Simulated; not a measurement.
Records of electronic-structure calculations.

```
Simulated STM of Be(0001)-(√3×√3)R30°-Cl, hcp site
1.0
     3.96640    0.00000    0.00000
     1.98320    3.43500    0.00000
     0.00000    0.00000   23.90881
Be Cl
12 1
Direct
  0.00000 0.33333 0.35552
  0.33333 0.66667 0.35552
  0.66667 0.00000 0.35552
  0.00000 0.00000 0.43056
  0.33333 0.33333 0.43056
  0.66667 0.66667 0.43056
  0.00000 0.33333 0.50555
  0.33333 0.66667 0.50555
  0.66667 0.00000 0.50485
  0.99976 0.00000 0.57852
  0.33357 0.33309 0.57852
  0.66667 0.66691 0.57852
  0.66667 0.00000 0.65060
# method: plane-wave DFT, PBEsol, built-in PAW; Tersoff-Hamann images (and 1 further level or step)
# program: unnamed code
# settings of one run: cutoff 420 eV, 18×18×1 k-mesh, Fermi-Dirac occupations, smearing width 0.05 eV, surface Be(0001)-(√3×√3)R30°-Cl, hcp site, biases (-0.05, -0.4, -1.2, 0.05, 0.4, 1.2) V, heights (3, 5) Å
# cost: 4 runs, 1.7 min in all on 2 threads of Arm Neoverse V2, shared host (the runs of this entry)
# notes: This run has no spin polarisation although its electron count is odd. The program’s warnings: xc potential rough in thin density. Windows of 0.1 eV or less hold few states of the mesh, so their images are sensitive to sampling. The in-plane cell was held at the value typed in, not relaxed.
# work function: 3.82 eV
# filled states, sample bias -0.05 V, setpoint the mean density at 3 Å: corrugation 0.24 Å, highest over Cl
# filled states, sample bias -0.05 V, setpoint the mean density at 5 Å: corrugation 0.052 Å, highest over Cl
# filled states, sample bias -0.4 V, setpoint the mean density at 3 Å: corrugation 0.42 Å, highest over Cl
# filled states, sample bias -0.4 V, setpoint the mean density at 5 Å: corrugation 0.14 Å, highest over Cl
# filled states, sample bias -1.2 V, setpoint the mean density at 3 Å: corrugation 0.37 Å, highest over Cl
# filled states, sample bias -1.2 V, setpoint the mean density at 5 Å: corrugation 0.11 Å, highest over Cl
# empty states, sample bias +0.05 V, setpoint the mean density at 3 Å: corrugation 0.43 Å, highest over Cl
# empty states, sample bias +0.05 V, setpoint the mean density at 5 Å: corrugation 0.12 Å, highest over Cl
# empty states, sample bias +0.4 V, setpoint the mean density at 3 Å: corrugation 0.28 Å, highest over Cl
# empty states, sample bias +0.4 V, setpoint the mean density at 5 Å: corrugation 0.050 Å, highest over Cl
# empty states, sample bias +1.2 V, setpoint the mean density at 3 Å: corrugation 0.41 Å, highest over Cl
# empty states, sample bias +1.2 V, setpoint the mean density at 5 Å: corrugation 0.10 Å, highest over Cl
```

[Logs are printed without paths, hosts, clocks, repeated set-up lines and the standing remarks that a program may print on its own settings, such as how far it seeks lower states.]

[Hosts, paths, dates, database ids (printed as entryN), source tags and the programs' standing remarks are cut or masked in the printed files.]
